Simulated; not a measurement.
# MgS(100) slab (72 atoms): cheaper and dearer calculations compared, part 3 of 3

Aim: see how far forces, energy and gap of MgS(100) slab (72 atoms) move when the settings change, and what each change costs. A setting counts as converged where the r.m.s. difference of forces stays under 1 % of the r.m.s. force.

Kohn-Sham DFT, PBE, PAW (set soft_2), plane waves.

The cell: 36 Mg and 36 S. Beside vacuum, support functions can miss their usual error bounds without a warning. Only the Γ point is sampled in the main run, in a cell whose shortest periodic width is 11 Å.

So far. Step 10 (Cutoff 500 eV): Forces differ from the reference by 0.04 meV/Å r.m.s., 0.014 % of their size, well within a tolerance of 1 %; the energy by -0.16 meV/atom. Step 11 (A repeat): Forces differ from the reference by 0.001 meV/Å r.m.s., 2.0e-4 % of their size.

## 13. What the reference run shows

With the settings judged, the reference run is read for its physics.

Neighbours are counted within 3.02 Å (Mg-S).

Length of the force by element and coordination:

```
element  coordination  atoms  mean length of the force (eV/Å)  spread   least   most
     Mg           all     36                            0.404   0.255  0.0502  0.810
     Mg             5     18                            0.648  0.0777   0.512  0.810
     Mg             6     18                            0.159  0.0647  0.0502   0.35
      S           all     36                            0.455   0.208   0.110  0.799
      S             5     18                            0.641  0.0889   0.451  0.799
      S             6     18                            0.269  0.0974   0.110  0.439
```

Löwdin charges by element and coordination (they lack the spilled electrons, 0.071 e an atom on average):

```
element  coordination  atoms  mean charge (e)  spread  least   most
     Mg           all     36             1.45  0.0055   1.44   1.46
     Mg             5     18             1.45  0.0019   1.45   1.46
     Mg             6     18             1.44  0.0016   1.44   1.45
      S           all     36            -1.31  0.0067  -1.32  -1.30
      S             5     18            -1.30  0.0023  -1.31  -1.30
      S             6     18            -1.31  0.0011  -1.32  -1.31
```

States in the cell by windows of 1 eV, zero at the Fermi level; the larger projections on atomic orbitals stand beside the total:

```
from (eV)  to (eV)  total   S p  Mg s   S s
      -14      -13    0.0   0.0   0.0   0.0
      -13      -12    2.6   0.0   1.0   1.6
      -12      -11   42.3   0.4   5.8  35.9
      -11      -10   27.1   0.1   0.5  26.3
      -10       -5    0.0   0.0   0.0   0.0
       -5       -4    7.4   5.6   1.5   0.2
       -4       -3   56.0  45.9   7.5   1.8
       -3       -2   36.7  32.3   2.7   0.7
       -2       -1   40.8  38.8   0.5   0.2
       -1        0   73.0  70.9   0.4   0.2
        0        1    2.3   2.2   0.0   0.0
        1        2    0.0   0.0   0.0   0.0
        2        3    2.0   0.1   1.1   0.5
        3        4   26.1   2.8  13.5   1.0
        4        5   32.5   2.6  11.0   0.8
```

With fixed occupations the program's Fermi level is the highest filled level; weight inside the gap is the broadening of levels at its edges.

The stored curve holds about 288 of the 576 electrons; the rest, give or take the few that broadening carries across the Fermi level, lie in deeper levels below its range.

The levels nearest the highest filled one (over half full), pooled over k-points and spins:

```
level less the highest filled one (eV)  occupation
                                -0.137           2
                                -0.119           2
                                -0.107           2
                                -0.103           2
                               -0.0021           2
                                     0           2
                                  2.86           0
                                  3.20           0
                                  3.52           0
                                  3.54           0
                                  3.56           0
                                  3.57           0
```

Planar average of the electrostatic potential energy along the normal, with the Fermi level as zero, after a running mean with a triangular window 4 Å wide at its base:

```
height (Å)  potential energy (eV)
       0.0                   4.80
       0.6                   4.80
       1.3                   4.80
       1.9                   4.80
       2.5                   4.80
       3.1                   4.79
       3.8                   4.73
       4.4                   4.45
       4.9                   3.39
       5.5                   1.28
       6.2                  -1.77
       6.8                  -3.46
       7.4                  -3.66
       8.0                  -3.31
       8.7                  -3.29
       9.3                  -3.63
       9.9                  -3.62
      10.5                  -3.26
      11.2                  -3.21
      11.8                  -3.52
      12.4                  -3.67
      12.9                  -3.34
      13.7                  -3.24
      14.2                  -3.55
      14.8                  -3.63
      15.4                  -2.30
      16.1                   0.66
      16.7                   2.94
      17.3                   4.28
      17.9                   4.69
      18.6                   4.78
      19.2                   4.79
      19.8                   4.80
      20.3                   4.80
      21.1                   4.80
      21.7                   4.80
```

ELF in the ca plane at fractional y = 0.000, with atoms of Mg and S within 0.2 Å of it. It is the smooth field of the valence electrons, not physical close to the nuclei.

Ten even steps from '0' (0.00) to '9' (0.87), each cell a mean:
```
00000000000000000144411798448971244315996479
00000000000000000001101589999841011003689999
00000000000000000110000136776310000000246776
00000000000000000011000001111000011000001111
00000000000000000111000013443100011000123443
00000000000000000000000268998620000001478998
00000000000000000023211699889961133204898789
00000000000000000143421897127971243415994049
00000000000000000144421798448971244314997479
00000000000000000001101489999841011002689999
00000000000000000110000136776310000000246666
00000000000000000011000001111000011000001111
00000000000000000111100013443100001000123443
00000000000000000000000268998631000002578998
00000000000000000013211699879972033104898799
00000000000000000143331798216982243415994049
00000000000000000134421799548982244315996479
00000000000000000001101489999851011003689999
00000000000000000110000135676310000000246665
00000000000000000011100001111000011000001111
00000000000000000111100013433100011000023443
00000000000000000000001368998631000001478998
00000000000000000023311699889961133204898789
00000000000000000142421897117971333415994049
```
Columns run along c (16.0 Å, from fractional 0.00 to 0.73 of the cell), rows up along a (11.0 Å). Atoms in or near the plane, at fractional coordinates: Mg at (0.32, 0.00), Mg at (0.56, 0.00), S at (0.44, 0.00), S at (0.68, 0.00), Mg at (0.32, 0.33), Mg at (0.56, 0.33), S at (0.44, 0.34), S at (0.68, 0.34), Mg at (0.32, 0.67), Mg at (0.56, 0.67), S at (0.44, 0.67), S at (0.68, 0.67).

Electrostatic potential energy in the ca plane at fractional y = 0.000, with atoms of Mg and S within 0.2 Å of it. With pseudopotentials it is smooth inside the atoms' cores, unlike the true potential.

Ten even steps from '0' (-43 eV) to '9' (6 eV), each cell a mean:
```
99999851016886221488720058973223899999999999
99999886678998656899876689997567999999999999
99999999899999999999998999999999999999999999
99999999999999999999999999999999999999999999
99999999999999999999999999999999999999999999
99999988889999888999988889999889999999999999
99999874247897423699852368984225899999999999
99999850005885132388610037872322799999999999
99999851015886221488720048973113899999999999
99999886668998756899876689997668999999999999
99999999899999999999998999999999999999999999
99999999999999999999999999999999999999999999
99999999999999999999999999999999999999999999
99999988888999888999988889998889999999999999
99999874247898422689852368984225899999999999
99999850004886132278610037861322799999999999
99999861015897222488720048973223899999999999
99999886568999756899875679997668999999999999
99999999899999999999999999999999999999999999
99999999999999999999999999999999999999999999
99999999999999999999999999999999999999999999
99999988788999888999988889998889999999999999
99999873247897423699852368984225899999999999
99998740005885132388610037872322799999999999
```
Columns run along c (16.0 Å, from fractional 0.19 to 0.93 of the cell; values clipped at the 3rd and 97th percentile), rows up along a (11.0 Å). Atoms in or near the plane, at fractional coordinates: Mg at (0.32, 0.00), Mg at (0.56, 0.00), S at (0.44, 0.00), S at (0.68, 0.00), Mg at (0.32, 0.33), Mg at (0.56, 0.33), S at (0.44, 0.34), S at (0.68, 0.34), Mg at (0.32, 0.67), Mg at (0.56, 0.67), S at (0.44, 0.67), S at (0.68, 0.67).

Mean Löwdin charges: Mg +1.45, S -1.31 e (they miss 0.89 % of the electrons, so they add up to more than the cell's charge). The largest share in the top eV of filled states is S p (99 % of the projected weight), and in the lowest eV of empty states Mg s (77 % of the projected weight). The potential stands 4.80 eV above the highest filled level over the upper face and 4.80 eV under the lower one, a reading of the ionisation potential at this level on the run's k-points.

## 14. Distances and neighbours

Bonds and neighbours are counted at the geometry of the runs.

Normalised to the volume that the atoms fill. Pair distribution functions g(r), in bins of 0.2 Å:

```
r (Å)  total  Mg-Mg  Mg-S   S-S
 2.50   2.79   0.00  5.60  0.00
 2.70   2.62   0.00  5.25  0.00
 2.90   0.00   0.00  0.00  0.00
 3.10   0.00   0.00  0.00  0.00
 3.30   0.00   0.00  0.00  0.00
 3.50   0.06   0.00  0.00  0.23
 3.70   4.86   9.84  0.00  9.63
 3.90   0.00   0.00  0.00  0.00
 4.10   0.00   0.00  0.00  0.00
 4.30   0.00   0.00  0.00  0.00
 4.50   1.96   0.00  3.93  0.00
 4.70   0.00   0.00  0.00  0.00
 4.90   0.00   0.00  0.00  0.00
 5.10   0.63   1.27  0.00  1.25
 5.30   0.60   1.19  0.00  1.22
 5.50   0.00   0.00  0.00  0.00
 5.70   1.03   0.00  2.06  0.00
 5.90   2.51   0.00  5.02  0.00
 6.10   0.00   0.00  0.00  0.00
 6.30   2.27   4.55  0.00  4.56
 6.50   0.35   0.70  0.00  0.70
 6.70   0.00   0.00  0.00  0.00
 6.90   0.00   0.00  0.00  0.00
 7.10   0.00   0.00  0.00  0.00
 7.30   0.90   1.85  0.00  1.75
 7.50   0.08   0.12  0.00  0.21
 7.70   0.98   0.00  1.95  0.00
 7.90   1.04   0.00  2.10  0.00
```

Bonds by pair of elements; cutoffs follow the first minimum of g(r), held within bounds set by covalent radii, and pairs that aren't listed don't count as bonded:

```
pair A-B  cutoff (Å)  bonds  mean length (Å)  spread (Å)  shortest (Å)  B about A  A about B
    Mg-S        3.02    198              2.6       0.028          2.52        5.5        5.5
```

How many atoms have how many bonded neighbours:

```
element  mean   5   6
     Mg   5.5  18  18
      S   5.5  18  18
```

Counting bonds as in the table, 50 % of Mg atoms have 5 and as many 6 and 50 % of S atoms have 5 and as many 6 bonded neighbours.

Local excerpt of 13 atoms (numbers count through the whole input) about Mg59, picked at random; x, y, z are measured from there.

```
atom      x      y      z  distance (Å)  bonds  Löwdin charge (e)     Fx     Fy  Fz (eV/Å)
Mg59   0.00   0.00   0.00          0.00      6               1.44  -0.07   0.02      -0.06
  S4   1.84  -1.80   0.05          2.58      6              -1.31   0.10  -0.21      -0.22
 S58  -0.02   0.01  -2.58          2.58      5              -1.30   0.21  -0.04      -0.59
 S52  -1.86  -1.83   0.00          2.61      6              -1.32   0.24   0.02       0.19
 S12   1.87   1.82   0.02          2.61      6              -1.32  -0.20   0.29      -0.09
 S62   0.02   0.01   2.61          2.61      6              -1.31  -0.09   0.07       0.04
 S60  -1.86   1.84  -0.01          2.62      6              -1.31   0.17   0.10       0.22
Mg51   0.02  -3.65   0.05          3.65      6               1.45  -0.02   0.00      -0.10
Mg11   3.66   0.04   0.02          3.66      6               1.44   0.23  -0.21      -0.15
Mg57  -1.82  -1.87  -2.57          3.66      5               1.46  -0.05   0.18       0.54
Mg61  -1.83  -1.82   2.61          3.67      6               1.44   0.03  -0.14       0.04
Mg35  -3.68   0.02   0.02          3.68      6               1.45   0.05  -0.05      -0.15
Mg17   1.86   1.86  -2.58          3.69      5               1.45  -0.13  -0.15       0.57
```

The column of bonds counts only the pairs Mg-S within 3.02 Å; other neighbours, such as metal atoms beside each other in a compound, aren't counted, and periodic images can show an atom twice.

## 15. Outcome

| Item | Value |
| --- | --- |
| free energy per atom | -1414.2295 eV/atom |
| r.m.s. force component | 0.2823 eV/Å |
| gap (highest filled to lowest empty level) | 2.862 eV |
| potential in mid-vacuum, over the Fermi level | 4.798 eV |
| wall time of the 10 DFT runs | 9.2 min |

What this shows: Tightening the reference moves its forces by 0.014 % with a cutoff of 500 eV, 6.7 % with the k-mesh 2×2×1 and 0.075 % with cutting off the images along the normal, so it isn't converged in k-sampling. Of the other numerical variants, cutoff 300 eV (0.25 %) and support functions low (0.28 %) stay within 1 % of the reference. Among the changes of functional, dispersion, potentials or spin set against this reference, functional r2SCAN (500 eV) moves the forces most, by 26 meV/Å r.m.s. (9.1 %). At 72 atoms the run with support functions low takes roughly 3.2 times the time of plane waves (whose run also made extra analyses, so the like-for-like ratio is larger), in 14 SCF cycles against 7. Differences between support functions and plane waves include what basis error the plane-wave run still has.

Between filled and empty levels lie 2.86 eV at Γ alone; the mesh holds the band edges only if they fold onto it, so the gap at this level can be narrower or closed, and states at the surface or the caps may set it. The potential stands 4.80 eV above the highest filled level over the upper face and 4.80 eV under the lower one, a reading of the ionisation potential at this level on the run's k-points. Counting bonds as in the table, 50 % of Mg atoms have 5 and as many 6 and 50 % of S atoms have 5 and as many 6 bonded neighbours.

What to keep in mind: In the spin-polarised runs the search for a state of lower energy was switched off. The geometry was built by rule, was displaced at random and isn't relaxed at this level: its force components are 0.28 eV/Å r.m.s. Charged cells carry a uniform neutralising background, with no correction for images.

Wall times in the study that this comes from, which may hold more runs than are used here (MgS, 72 atoms), all on 4 threads of Arm Neoverse V2, shared host:

| run | level | charge | k-mesh | cutoff | runs | wall time |
| --- | --- | --- | --- | --- | --- | --- |
| SCF and DOS | PBE | 0 | 1×1×1 | 420 eV | 3 | 26 to 57 s each |
| SCF and DOS | PBE | 0 | 1×1×1 | 620 eV | 1 | 53 s |
| SCF and DOS | PBE, low-accuracy support functions | 0 | 1×1×1 | 420 eV | 1 | 93 s |
| SCF and DOS (altered settings) | PBE | 0 | 1×1×1 | 300 eV | 1 | 17 s |
| SCF and DOS | PBE | 0 | 2×2×1 | 420 eV | 1 | 2.1 min |
| SCF and DOS | PBE, spin-polarised | -1 | 1×1×1 | 420 eV | 1 | 47 s |
| SCF and DOS | r2SCAN | 0 | 1×1×1 | 500 eV | 1 | 66 s |
| SCF and DOS | PBE | 0 | 1×1×1 | 500 eV | 1 | 35 s |

[Logs are printed without paths, hosts, clocks, repeated set-up lines and the standing remarks that a program may print on its own settings, such as how far it seeks lower states.]

[Hosts, paths, dates, database ids (printed as entryN), source tags and the programs' standing remarks are cut or masked in the printed files.]
